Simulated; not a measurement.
## Honeycomb GaP monolayer in a perpendicular field

Aim: how the honeycomb GaP monolayer screens a field along its normal, and what the field does to its bands. A positive field points along +c.

Program: an electronic-structure code. Level of theory: plane-wave DFT, PBE-D3(BJ), built-in PAW (set soft_1); PAW set soft_1. Results are calculated unless marked as measured.

## 1. The starting structure

The cell holds 2 atoms: 1 P and 1 Ga. Cell: a = 3.900 Å, b = 3.900 Å, c = 31.800 Å, α = 90.0°, β = 90.0°, γ = 120.0°. Vacuum lies along c.

## 2. Relaxation

The starting cell is a guess, so the in-plane lattice and the atoms are relaxed first, with the slab cut off from its images along the normal.

Contents of input.yaml:

```yaml
crystal:
  lattice:
    - [3.9, 0.0, 0.0]
    - [-1.95, 3.3774990748, 0.0]
    - [0.0, 0.0, 31.7999999994]
  atoms:
    - { symbol: P, position: [0.6666666667, 0.3333333333, 0.4937106918] }
    - { symbol: Ga, position: [0.3333333333, 0.6666666667, 0.5062893082] }
  periodic: [true, true, false]
kpoints:
  mp_grid: { grid: [12, 12, 1] }
hamiltonian:
  xc: pbe
  dispersion: d3bj
  pseudopotentials: { kind: paw, paw: { folder: soft_1 } }
scf:
  occupations: { method: fermi_dirac, width: 0.05 }
  convergence: { dr2_threshold: 1.0e-09 }
relax:
  f_tol: 0.004
  max_steps: 90
  cell: {}
output:
  write_potential: true
  write_density: true
  volumetric_format: npy
```

Run with:

```console
> dft run input.yaml --threads 2 --pin off --max-ram 3072MiB --backend cpu --events-out ev --progress --plain --runs-dir out
```

Numbers of over 12 decimals in the logs are rounded to 6 here.

What it wrote:

```text
Warning: relax.cell: scf.convergence.dr2_threshold = 1e-9 eV is looser than the 1.8491124255e-10 eV advised for a relaxation that steers and ends on the stress (1e-10 eV for each atom of the cell: 2, times the square of relax.cell.stress_2d_tol = 0.05 N/m over 10.4 Å (the atoms' height at the walk's start and 5 Å past either face), 4.808e-2 GPa, over a crystal's default 0.05). What an SCF threshold leaves in a stress goes as its square root, and in the free energy as the threshold itself, and one threshold admits the most on a small cell: [figures from the program's tests cut] Set scf.convergence.dr2_threshold to 1.8491124255e-10 eV or tighter. [rest of the remark cut]
Engine: dft, aarch64-unknown-linux-gnu
Pseudopotentials: kind: paw
Pseudopotential: P, paw, valence charge 5, recommended cutoff 420 eV (normal), soft_1/P.paw
Pseudopotential: Ga, paw, valence charge 13, recommended cutoff 420 eV (normal), soft_1/Ga.paw
Functional definition: PBE
  parameter kappa = 0.804
  parameter beta = 0.066725
  exchange = pbe_x(kappa = kappa, mu = beta*pi^2/3)
  correlation = pbe_c(beta = beta)
Crystal: 2 atoms, lattice volume = 418.877 Å³
Basis set: ecut = 420 eV, 8267 PW (Γ), exchange–correlation on 54×54×432 points (8 copies of the dense FFT grid, shifted against one another)
Bands: 13, of which v1, the nominal top of the filled ones, is band 9 counted from 1 (8 counted from 0)
Symmetry: 6 space group operations
Space group: P3m1 (ITA 156), of the structure as read, at distance tolerance 7.5e-5 Å
k-points: 19 of 144 (time reversal used)
Non-local potential: P, projectors of the file, l = 0: 2, l = 1: 2, l = 2: 1
Non-local potential: Ga, projectors of the file, l = 0: 2, l = 1: 2, l = 2: 3, l = 3: 1
PAW form: soft (Blöchl's): semilocal exchange-correlation on the pseudo side does not see the compensation charge
PAW one-centre angular grid: P, 110 points (default); XC on 64 Gauss nodes
PAW one-centre angular grid: Ga, 590 points (default); XC on 64 Gauss nodes
Initial density: superposition of atomic densities (neutral atoms: chi_scale 0, normalization atom)
Initial wavefunctions: pseudopotential atomic-orbital guess
Functional: x = pbe(κ = 0.804, μ = 0.219515), c = pbe(β = 0.066725)
SCF iter   1: F=—  HF=-4539.412952 eV  |F-HF|=—  |Δ(HF+E_count)|=         —  Δρ=1.59e-2  dr2=1.79e0  ethr=3.10e-3  ⟨swp⟩=11.9  Hψ=2479  notcnv=0
preconditioner: auto → none  [insulator: Δε(μ)=1.909 eV  Ē_g=14.400 eV  σ=0.050 eV  W_gap=1.00  n_scr=16 (ndim 8)  ℏωp=7.7 eV  f_vac=0.822  D(μ)=0.00/eV (n_scr^D=0)  ε∞_Penn≈1.3]
SCF iter   2: F=—  HF=-4539.125913 eV  |F-HF|=—  |Δ(HF+E_count)|=   2.87e-1  Δρ=8.74e-3  dr2=9.19e-1  ethr=3.10e-3  ⟨swp⟩=4.5  Hψ=816  notcnv=0
SCF iter   3: F=—  HF=-4538.984013 eV  |F-HF|=—  |Δ(HF+E_count)|=   1.42e-1  Δρ=4.83e-3  dr2=2.03e-1  ethr=3.10e-3  ⟨swp⟩=5.4  Hψ=1049  notcnv=0
SCF iter   4: F=—  HF=-4538.951603 eV  |F-HF|=—  |Δ(HF+E_count)|=   3.24e-2  Δρ=2.26e-3  dr2=1.71e-2  ethr=1.13e-3  ⟨swp⟩=3.6  Hψ=561  notcnv=0
SCF iter   5: F=—  HF=-4538.950251 eV  |F-HF|=—  |Δ(HF+E_count)|=   1.35e-3  Δρ=6.25e-4  dr2=7.44e-4  ethr=9.52e-5  ⟨swp⟩=3.3  Hψ=594  notcnv=0
SCF iter   6: F=—  HF=-4538.950392 eV  |F-HF|=—  |Δ(HF+E_count)|=   1.40e-4  Δρ=1.53e-4  dr2=7.25e-5  ethr=4.13e-6  ⟨swp⟩=3.0  Hψ=483  notcnv=0
SCF iter   7: F=—  HF=-4538.950405 eV  |F-HF|=—  |Δ(HF+E_count)|=   1.34e-5  Δρ=4.97e-5  dr2=4.40e-5  ethr=4.03e-7  ⟨swp⟩=3.3  Hψ=459  notcnv=0
SCF iter   8: F=—  HF=-4538.950396 eV  |F-HF|=—  |Δ(HF+E_count)|=   9.07e-6  Δρ=1.83e-5  dr2=5.68e-6  ethr=2.44e-7  ⟨swp⟩=1.9  Hψ=271  notcnv=0
SCF iter   9: F=—  HF=-4538.950395 eV  |F-HF|=—  |Δ(HF+E_count)|=   1.10e-6  Δρ=1.69e-6  dr2=3.09e-8  ethr=3.16e-8  ⟨swp⟩=2.9  Hψ=358  notcnv=0
SCF iter  10: F=—  HF=-4538.950413 eV  |F-HF|=—  |Δ(HF+E_count)|=   1.79e-5  Δρ=7.48e-7  dr2=2.43e-9  ethr=1.72e-10  ⟨swp⟩=3.4  Hψ=537  notcnv=0
SCF iter  11: F=—  HF=-4538.950413 eV  |F-HF|=—  |Δ(HF+E_count)|=  2.40e-10  Δρ=3.31e-7  dr2=1.39e-9  ethr=5.56e-12  ⟨swp⟩=11.4  Hψ=1739  notcnv=0
SCF iter  12: F=-4538.950413 eV  HF=-4538.950413 eV  |F-HF|=1.82e-11  |Δ(HF+E_count)|=  2.93e-10  Δρ=1.08e-7  dr2=3.25e-11  ethr=5.56e-12  ⟨swp⟩=9.7  Hψ=1409  notcnv=0
SCF 1 converged in 12 iterations: F = -4538.950413 eV  dr2 = 3.25e-11
  greatest PAW one-centre occupation: 0.995 electrons in one spin orbital (limit 2), on the Ga atom at site 1 (counted from 0), in its partial waves of l = 2
relax step   1: F+E_penalty+E_count = -4538.95041279 eV  Δ(F+E_penalty+E_count) = +0.000e0 eV  max|allowed force component| = 3.038e-2 eV/Å  Δτ_max = 0.0000 Å  P = -0.462 N/m  Ω = 418.877 Å³  fix = [c, alpha, beta]  reactions: c +0.000 N/m  (12 SCF iters, accepted)
Crystal: 2 atoms, lattice volume = 416.819 Å³
Basis set: ecut = 420 eV, 8207 PW (Γ), exchange–correlation on 54×54×432 points (8 copies of the dense FFT grid, shifted against one another)
Initial density: handed on by an earlier stage of this run
Initial wavefunctions: those handed on with the density
iter 1 solved again at ethr=5.99e-7 eV; its pass at ethr=3.10e-3 eV (dr2=1.08e-4 eV) is discarded
SCF iter   1: F=—  HF=-4538.951857 eV  |F-HF|=—  |Δ(HF+E_count)|=         —  Δρ=1.29e-4  dr2=1.39e-4  ethr=5.99e-7  ⟨swp⟩=4.0  Hψ=1988  notcnv=0
preconditioner: auto → none  [insulator: Δε(μ)=1.706 eV  Ē_g=14.651 eV  σ=0.050 eV  W_gap=1.00  n_scr=16 (ndim 8)  ℏωp=7.7 eV  f_vac=0.837  D(μ)=0.00/eV (n_scr^D=0)  ε∞_Penn≈1.3]
SCF iter   2: F=—  HF=-4538.951817 eV  |F-HF|=—  |Δ(HF+E_count)|=   3.93e-5  Δρ=5.77e-5  dr2=3.78e-5  ethr=5.99e-7  ⟨swp⟩=2.6  Hψ=392  notcnv=0
SCF iter   3: F=—  HF=-4538.951815 eV  |F-HF|=—  |Δ(HF+E_count)|=   2.78e-6  Δρ=3.15e-5  dr2=2.35e-5  ethr=2.10e-7  ⟨swp⟩=2.4  Hψ=350  notcnv=0
SCF iter   4: F=—  HF=-4538.951810 eV  |F-HF|=—  |Δ(HF+E_count)|=   4.49e-6  Δρ=1.17e-5  dr2=3.67e-7  ethr=1.31e-7  ⟨swp⟩=2.2  Hψ=296  notcnv=0
SCF iter   5: F=—  HF=-4538.951827 eV  |F-HF|=—  |Δ(HF+E_count)|=   1.65e-5  Δρ=3.54e-6  dr2=3.30e-8  ethr=2.04e-9  ⟨swp⟩=3.3  Hψ=495  notcnv=0
SCF iter   6: F=—  HF=-4538.951827 eV  |F-HF|=—  |Δ(HF+E_count)|=   2.15e-8  Δρ=1.06e-6  dr2=3.81e-9  ethr=1.83e-10  ⟨swp⟩=2.2  Hψ=447  notcnv=0
SCF iter   7: F=-4538.951827 eV  HF=-4538.951827 eV  |F-HF|=1.46e-11  |Δ(HF+E_count)|=   3.60e-9  Δρ=2.69e-7  dr2=3.34e-10  ethr=5.56e-12  ⟨swp⟩=11.2  Hψ=1751  notcnv=0
SCF 2 converged in 7 iterations: F = -4538.951827 eV  dr2 = 3.34e-10
relax step   2: F+E_penalty+E_count = -4538.95182653 eV  Δ(F+E_penalty+E_count) = -1.414e-3 eV  max|allowed force component| = 2.001e-2 eV/Å  Δτ_max = 0.0006 Å  P = -0.236 N/m  Ω = 416.819 Å³  energy of the carried Pulay correction = +3.006e-5 eV  fix = [c, alpha, beta]  reactions: c -0.000 N/m  (7 SCF iters, accepted)
Crystal: 2 atoms, lattice volume = 414.772 Å³
Basis set: ecut = 420 eV, 8159 PW (Γ), exchange–correlation on 54×54×432 points (8 copies of the dense FFT grid, shifted against one another)
iter 1 solved again at ethr=5.98e-7 eV; its pass at ethr=3.10e-3 eV (dr2=1.08e-4 eV) is discarded
SCF iter   1: F=—  HF=-4538.952373 eV  |F-HF|=—  |Δ(HF+E_count)|=         —  Δρ=1.34e-4  dr2=1.39e-4  ethr=5.98e-7  ⟨swp⟩=3.9  Hψ=2005  notcnv=0
preconditioner: auto → none  [insulator: Δε(μ)=1.763 eV  Ē_g=14.669 eV  σ=0.050 eV  W_gap=1.00  n_scr=16 (ndim 8)  ℏωp=7.7 eV  f_vac=0.838  D(μ)=0.00/eV (n_scr^D=0)  ε∞_Penn≈1.3]
SCF iter   2: F=—  HF=-4538.952332 eV  |F-HF|=—  |Δ(HF+E_count)|=   4.05e-5  Δρ=5.46e-5  dr2=2.86e-5  ethr=5.98e-7  ⟨swp⟩=2.5  Hψ=389  notcnv=0
SCF iter   3: F=—  HF=-4538.952332 eV  |F-HF|=—  |Δ(HF+E_count)|=   5.64e-7  Δρ=2.98e-5  dr2=2.04e-5  ethr=1.59e-7  ⟨swp⟩=2.4  Hψ=364  notcnv=0
SCF iter   4: F=—  HF=-4538.952328 eV  |F-HF|=—  |Δ(HF+E_count)|=   4.29e-6  Δρ=1.30e-5  dr2=7.11e-7  ethr=1.14e-7  ⟨swp⟩=2.2  Hψ=293  notcnv=0
SCF iter   5: F=—  HF=-4538.952345 eV  |F-HF|=—  |Δ(HF+E_count)|=   1.69e-5  Δρ=3.92e-6  dr2=4.61e-8  ethr=3.95e-9  ⟨swp⟩=3.4  Hψ=485  notcnv=0
SCF iter   6: F=—  HF=-4538.952345 eV  |F-HF|=—  |Δ(HF+E_count)|=   3.05e-8  Δρ=9.89e-7  dr2=3.68e-9  ethr=2.56e-10  ⟨swp⟩=2.4  Hψ=460  notcnv=0
SCF iter   7: F=-4538.952345 eV  HF=-4538.952345 eV  |F-HF|=5.46e-12  |Δ(HF+E_count)|=   3.04e-9  Δρ=2.82e-7  dr2=3.04e-10  ethr=5.56e-12  ⟨swp⟩=11.5  Hψ=1792  notcnv=0
SCF 3 converged in 7 iterations: F = -4538.952345 eV  dr2 = 3.04e-10
relax step   3: F+E_penalty+E_count = -4538.95234454 eV  Δ(F+E_penalty+E_count) = -5.180e-4 eV  max|allowed force component| = 5.062e-3 eV/Å  Δτ_max = 0.0008 Å  P = +0.005 N/m  Ω = 414.772 Å³  energy of the carried Pulay correction = +6.011e-5 eV  fix = [c, alpha, beta]  reactions: c +0.000 N/m  (7 SCF iters, accepted)
[...]
relax step   4: F+E_penalty+E_count = -4538.95235055 eV  Δ(F+E_penalty+E_count) = -6.006e-6 eV  max|allowed force component| = 3.256e-3 eV/Å  Δτ_max = 0.0008 Å  P = +0.001 N/m  Ω = 414.845 Å³  energy of the carried Pulay correction = +5.904e-5 eV  fix = [c, alpha, beta]  reactions: c +0.000 N/m  (6 SCF iters, accepted)
Initial wavefunctions: pseudopotential atomic-orbital guess (no wavefunctions were taken with the density)
iter 1 solved again at ethr=2.78e-6 eV; its pass at ethr=3.10e-3 eV (dr2=5.00e-4 eV) is discarded
SCF iter   1: F=—  HF=-4538.952271 eV  |F-HF|=—  |Δ(HF+E_count)|=         —  Δρ=4.32e-6  dr2=3.83e-8  ethr=2.78e-6  ⟨swp⟩=4.3  Hψ=3201  notcnv=0
eigensolver tolerance schedule: the retry pair's looser diagonalisation over-reported the residual by 13045.16 of it (diagonalisation noise at an unbounded share of the residual, at the tolerance the schedule requests for it); recorded, not acted on — ethr = c·dr2/N_el stays at c = 1.0e-1
preconditioner: auto → none  [insulator: Δε(μ)=1.762 eV  Ē_g=14.666 eV  σ=0.050 eV  W_gap=1.00  n_scr=16 (ndim 8)  ℏωp=7.7 eV  f_vac=0.838  D(μ)=0.00/eV (n_scr^D=0)  ε∞_Penn≈1.3]
SCF iter   2: F=—  HF=-4538.952290 eV  |F-HF|=—  |Δ(HF+E_count)|=   1.83e-5  Δρ=2.97e-6  dr2=3.89e-8  ethr=2.13e-10  ⟨swp⟩=5.6  Hψ=836  notcnv=0
SCF iter   3: F=—  HF=-4538.952290 eV  |F-HF|=—  |Δ(HF+E_count)|=   2.05e-9  Δρ=1.34e-6  dr2=3.85e-8  ethr=2.13e-10  ⟨swp⟩=3.2  Hψ=471  notcnv=0
SCF iter   4: F=—  HF=-4538.952290 eV  |F-HF|=—  |Δ(HF+E_count)|=   5.70e-9  Δρ=7.02e-7  dr2=5.93e-9  ethr=2.13e-10  ⟨swp⟩=2.6  Hψ=322  notcnv=0
SCF iter   5: F=-4538.952290 eV  HF=-4538.952290 eV  |F-HF|=1.23e-10  |Δ(HF+E_count)|=   1.17e-9  Δρ=2.47e-7  dr2=2.08e-10  ethr=5.56e-12  ⟨swp⟩=14.0  Hψ=2452  notcnv=0
SCF 5 converged in 5 iterations: F = -4538.952290 eV  dr2 = 2.08e-10
relax step   5: F+E_penalty+E_count = -4538.95228981 eV  Δ(F+E_penalty+E_count) = +6.074e-5 eV  max|allowed force component| = 3.260e-3 eV/Å  Δτ_max = 0.0000 Å  P = +0.001 N/m  Ω = 414.845 Å³  fix = [c, alpha, beta]  reactions: c +0.000 N/m  stress off target by 1.29e-3 N/m on what of the cell is left free  SCF on the basis re-selected at this cell (its energy is not comparable with the rows above)  (5 SCF iters)
basis re-selected at this cell: Δ(F+E_penalty+E_count) = +6.074e-5 eV, ΔP = +0.000 N/m vs the last step (what re-selecting the basis moved, of the pressure what is left beyond the Pulay correction that the steps carried, after the strain that the cell walked since its last selection, with what the two solves' SCF thresholds leave and, on support functions, any second-order correction that the steps lacked; it is no m [...]
SCF converged after 5 iterations
Free energy (F): -4538.952290 eV
Harris-Foulkes:  -4538.952290 eV  (|F-HF|=1.23e-10)
Internal energy: -4538.952290 eV  (E = F + TS)
E sigma→0 (E₀):  -4538.952290 eV
Fermi energy:    -4.429756 eV
--- Per-component energies (eV) ---
  E_band       = -274.989820
  E_kinetic    = 178.678279
  E_local      = -18110.509973  (includes V_loc(G=0)·N_el)
  E_nonlocal   = -61.265808
  E_hartree    = 9122.888269
  E_xc         = -135.140099
  E_vxc        = -115.367866  (∫ρ·V_xc dr)
  E_paw        = -2548.347950  (= ΣΔE_a)
  E_vpaw       = -412.301124  (= ΣTr[D̂ρ^β])
  E_aug_tail   = -0.000211  (compensation charges beyond the density's cutoff)
  E_ewald      = 7015.003481
  E_disp       = -0.258278  (pairwise vdW)
  E_smearing   = -0.000000  (= −TS)
  E_closure    = 0.000000  (closes the sum)
  Σ components = -4538.952290   (vs F -4538.952290, Δ=0.00e0)
--- Forces (eV/Å), atoms counted from 1 ---
  atom   1  P      0.00000000    -0.00000000     0.00325934
  atom   2  Ga     0.00000000    -0.00000000    -0.00326084
  max |Σ_I F_I| component: 1.50e-6 eV/Å
--- 2D stress c σ (N/m, compression-positive) ---
        0.001295       0.000000       0.000000
       -0.000000       0.001295       0.000000
        0.000000       0.000000       0.000000
  P = ½ c Tr σ = 0.0013 N/m
--- Band table (eV; the first three rows and the last of 19) ---
  k-point 0: bands = [... 5 lower, -16.3598, -7.6370, -5.7663, -5.7663, -3.5754, -1.5607, -0.4559, -0.4559]
  k-point 1: bands = [... 5 lower, -16.2882, -7.6045, -6.4442, -5.9065, -3.0037, -1.4729, -0.5158, -0.1935]
  k-point 2: bands = [... 5 lower, -16.0758, -7.9872, -7.0994, -6.2412, -2.4548, -1.3700, -0.1897, 0.0940]
  k-point 18: bands = [... 5 lower, -14.2907, -11.5189, -8.9318, -5.3371, -3.1537, 0.4046, 0.9197, 2.3660]
  the weakly bound empty levels are not read free of the cell's end (no_gap_told)
--- Relaxed structure (4 steps of the walk, 4 accepted, 1 SCFs on fresh bases) ---
  F+E_penalty+E_count = -4538.95228981 eV   max|allowed force component| = 3.260e-3 eV/Å   (the final SCF, on the basis selected at the relaxed cell)
  cell:  # Å, volume = 414.8450 Å³
    - [3.881182, 0.0, 0]
    - [-1.940591, 3.361202, 0]
    - [0, 0, 31.7999999994]
  atoms:
    - { symbol: P, position: [0.666667, 0.333333, 0.493742] }
    - { symbol: Ga, position: [0.333333, 0.666667, 0.506258] }
```

The job ended after 27 s (2 threads of Arm Neoverse V1, shared host; peak memory 0.56 GiB; 52 s of CPU time).

Step by step:

| step | energy less that of the first step (eV) | largest force component (eV/Å) | volume (Å³) |
| --- | --- | --- | --- |
| 1 | 0.0000 | 0.0304 | 418.88 |
| 2 | -0.0014 | 0.0200 | 416.82 |
| 3 | -0.0019 | 0.0051 | 414.77 |
| 4 | -0.0019 | 0.0033 | 414.84 |
| 5* | -0.0019 | 0.0033 | 414.84 |

Relaxation steps marked * repeat the geometry before them on a plane-wave basis chosen anew for their cell, so energy and pressure can jump there.

Forces are held to the 6 operations that the run works with; a distortion that breaks them can't arise in this run.

| cell as run | before | after | change |
| --- | --- | --- | --- |
| a (Å) | 3.900 | 3.881 | -0.5 % |
| b (Å) | 3.900 | 3.881 | -0.5 % |

Final coordinates:

```xyz
2
Lattice="3.8812 0.0000 0.0000 -1.9406 3.3612 0.0000 0.0000 0.0000 31.8000" Properties=species:S:1:pos:R:3
P     1.9406    1.1204   15.7010
Ga    0.0000    2.2408   16.0990
```

The lattice constant a goes from 3.900 to 3.881 Å.

(Continued in part 2 of 2.)

[Logs are printed without paths, hosts, clocks, repeated set-up lines and the standing remarks that a program may print on its own settings, such as how far it seeks lower states.]

[Hosts, paths, dates, database ids (printed as entryN), source tags and the programs' standing remarks are cut or masked in the printed files.]

[Maps of the electrostatic potential energy from the program leave out the sawtooth potential of an applied field or a dipole correction, so their vacuum need not be flat; planar profiles and work functions include it.]
